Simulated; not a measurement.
# Voltage and capacitance of an AA-stacked fluorographene bilayer between two charged gates

Fluorographene is a carbon sheet with a fluorine atom on every carbon, alternately above and below in the chair form. It is a wide-gap insulator, and so a candidate for the thin layer between a gate and a conducting channel. A designer needs to know what voltage goes with a given gate charge, and whether it can be found from data on the single sheet, without a new calculation for every stack. Here two such sheets lie in AA stacking between gates with charges ±σ. The first attempt below contains an error, which is found and corrected further on.

## From gate charge to voltage

Gauss's law gives the displacement between the plates and the field in the vacuum gaps:

D = σ,  F₀ = σ/ε₀

Averaged over the plane, the field inside the stack is (D − P)/ε₀, where P is the dipole density. Integrating from gate to gate gives F₀d, less the total dipole per area divided by ε₀.

Three approximations supply that dipole. The response is linear, so a sheet in the field F₀ acquires a dipole αF₀ per cell. The atoms are held, so only electrons respond. Each sheet is taken to feel F₀ alone, as if its neighbour were absent: a uniformly polarised sheet makes no field outside itself, and changes of the electron density where the sheets touch are neglected. Each sheet then takes F₀α/(ε₀A) off the voltage, and the lengths add:

ℓ = Σ αᵢ/(ε₀Aᵢ)

V = F₀(d − ℓ),  C/A = σ/V = ε₀/(d − ℓ)

The length d_v = d − ℓ is the width of an empty capacitor with the same capacitance.

| quantity | symbol | value | unit | origin |
| --- | --- | --- | --- | --- |
| dipole of a cell per unit field along the normal, free F-CC-F chair monolayer, atoms held, small fields | α_a | 0.1115 | e Å²/V | computed [1] |
| area of its cell | A_a | 5.846 | Å² | computed [1] |
| distance between the gates' charge planes | d | 19.17 | Å | computed [2] |
| distance from the outermost atoms to each gate | g | 5.000 | Å | computed [2] |
| charge density on each gate, in elementary charges | n | 1.00×10¹³ | cm⁻² | chosen condition |
| area of the stack's own cell | A_s | 5.845 | Å² | computed [2] |

[1] Computed: unnamed code, plane-wave DFT, PBE-D3(BJ), built-in PAW; response to a field along the normal, atoms held.

[2] Computed: unnamed code, plane-wave DFT, PBE-D3(BJ), built-in PAW; response to a displacement field between two gates.

Constants: e = 1.6022×10⁻¹⁹ C; ε_0 = 8.8542×10⁻¹² F/m.

## First attempt

The charge density is the number density times the elementary charge:

σ = ne = (1.000×10¹³) × (1.6022×10⁻¹⁹) = 1.602×10⁻⁶ C/m²

The displacement field follows, with 10⁻⁹ converting V/m to V/nm:

D/ε₀ = (1.602×10⁻⁶)/(8.8542×10⁻¹²) × 10⁻⁹ = 1.809×10⁻⁴ V/nm

For the screening length, the permittivity is put into the units of the polarisability:

ε̃₀ = (8.8542×10⁻¹²)/(1.6022×10⁻¹⁹) × 10⁻¹⁰ = 0.005526 e/(V Å)

Two equal sheets give

ℓ = 2α_a/(ε̃₀A_a) = 2 × 0.1115/(0.005526 × 5.846) = 6.903 Å

d_v = d − ℓ = 19.17 − 6.903 = 12.27 Å

With d_v divided by 10 to bring it to nanometres, the voltage is

V = 1.809×10⁻⁴ × 12.27/10 = 2.220×10⁻⁴ V

## The field is too weak

This field amounts to about 180 V across a millimetre, which an air-spaced capacitor on a bench can hold. Over a layer one nanometre thick it shifts an electron's energy by about 0.2 meV, far below the thermal energy at room temperature. Yet gate densities near 10¹³ cm⁻² are used to move bands, and they bring common gate insulators towards breakdown. The field must be thousands of times stronger.

The fault lies in the first line. The density n is given per cm², so the product ne is in C/cm², but it was labelled C/m². A square metre holds 10⁴ square centimetres, and that factor is missing. The lengths ℓ and d_v don't contain σ and stand as they are. For the same reason the capacitance could not have exposed the error: σ and V were wrong by the same factor.

## Corrected values

σ = (1.000×10¹³) × 10⁴ × (1.6022×10⁻¹⁹) = 0.01602 C/m²

D/ε₀ = 0.01602/(8.8542×10⁻¹²) × 10⁻⁹ = 1.809 V/nm

V = 1.809 × 12.27/10 = 2.220 V

Without the stack, the same charge would give

V₀ = 1.809 × 19.17/10 = 3.468 V

so the two sheets take 1.248 V off. Since 1 F/m² is 100 µF/cm², the capacitance is

C/A = (8.8542×10⁻¹²)/(12.27×10⁻¹⁰) × 100 = 0.7216 µF/cm²

The cell of the stack differs slightly from that of the free sheet. Spreading each dipole over the stack's own cell gives

d_v′ = 19.17 − 2 × 0.1115/(0.005526 × 5.845) = 12.27 Å

so strain plays no part.

The result can also be read as three capacitors in series. The two vacuum gaps, each of width g, make up 10 Å of d_v. The stack, about 9.2 Å thick between its outermost atoms, counts for only the remaining 2.3 Å. The capacitance therefore belongs mainly to the chosen gaps; for other gate positions, only d changes.

## Against a calculation with explicit gates

The reference treats the whole bilayer by density-functional theory (PBE-D3(BJ)), with Gaussian charge sheets as gates and the atoms held. A repulsive barrier ahead of each gate keeps electrons off it. The voltage is the potential behind one gate less that behind the other, less its value without charge.

Computed voltage against displacement field (computed: unnamed code, plane-wave DFT, PBE-D3(BJ), built-in PAW; response to a displacement field between two gates):

| D/ε₀ (V/nm) | voltage (V) |
| --- | --- |
| −1.810 | −2.223 |
| 0 | 0 |
| 0.9048 | 1.111 |
| 1.810 | 2.223 |
| 2.714 | 3.334 |
| 3.619 | 4.445 |

The voltage is linear in the field over this range. The slope of a straight line through all the points is the reference value of d_v, after conversion from nanometres to ångströms.

| quantity | estimate | reference | unit | estimate less reference |
| --- | --- | --- | --- | --- |
| electrostatic distance; reference: straight line fitted to all tabulated points, explicit gate charges | 12.27 | 12.28 (a) | Å | −0.010 (−0.1 %) |
| electrostatic distance with the stack's cell area | 12.27 | 12.28 (a) | Å | −0.010 (−0.1 %) |
| voltage at the chosen charge; reference: potential behind one gate less behind the other, less its value without charge | 2.220 | 2.223 (a) | V | −0.0030 (−0.1 %) |

(a) Full calculation, as in [2].

For this stack, then, data on the single sheet suffice to find the voltage. The wide vacuum gaps do not flatter the result much: the difference of 0.003 V is still only about 0.2 % of the 1.248 V that the sheets take off. The full calculation does show slightly weaker screening than two free sheets would give. The barrier acts in this direction, since it trims the tail of the electron density, but its share is not separated here from that of the contact between the sheets.

Both calculations use the same functional, so the agreement supports the addition of free-sheet responses, not the polarisability itself. Semilocal functionals usually make insulators too polarisable, by several per cent. An error of 5 % in ℓ would move d_v by about 0.3 Å, far more than the difference seen here; correcting it would raise the voltage.

The addition would fail for sheets that exchange charge or bond to each other, and the linear law fails once the field closes the gap of the stack, which then screens more. Neither is expected for this wide-gap bilayer at the chosen charge, where only about 0.4 V falls across the stack.

## The next calculation

The next step is to let the atoms move in the field, as they do under a steady gate voltage. The carbon–fluorine bonds are polar, so the displaced atoms add their own dipole. This ionic screening would lengthen ℓ and shorten d_v: at the same gate charge the voltage would fall and the capacitance rise, while the displacement field, fixed by the charge alone, would stay the same.

Wall times in the study that this comes from, which may hold more runs than are used here (PBE-D3(BJ), CF, cutoff 420 eV), on shared hosts:

| run | atoms | k-mesh | hardware | runs | wall time |
| --- | --- | --- | --- | --- | --- |
| SCF, bands and DOS | 4 | 24×24×1 | 2 threads of Arm Neoverse N1 | 1 | 19 s |
| SCF and bands | 4 | 24×24×1 | 2 threads of Arm Neoverse N1 | 2 | 21 s each |
| SCF, bands and DOS | 8 | 36×36×1 | 4 threads of Intel Xeon Platinum 8488C (Sapphire Rapids) | 3 | 30 to 33 s each |
| SCF and bands | 8 | 36×36×1 | 4 threads of Intel Xeon Platinum 8488C (Sapphire Rapids) | 3 | 31 to 33 s each |
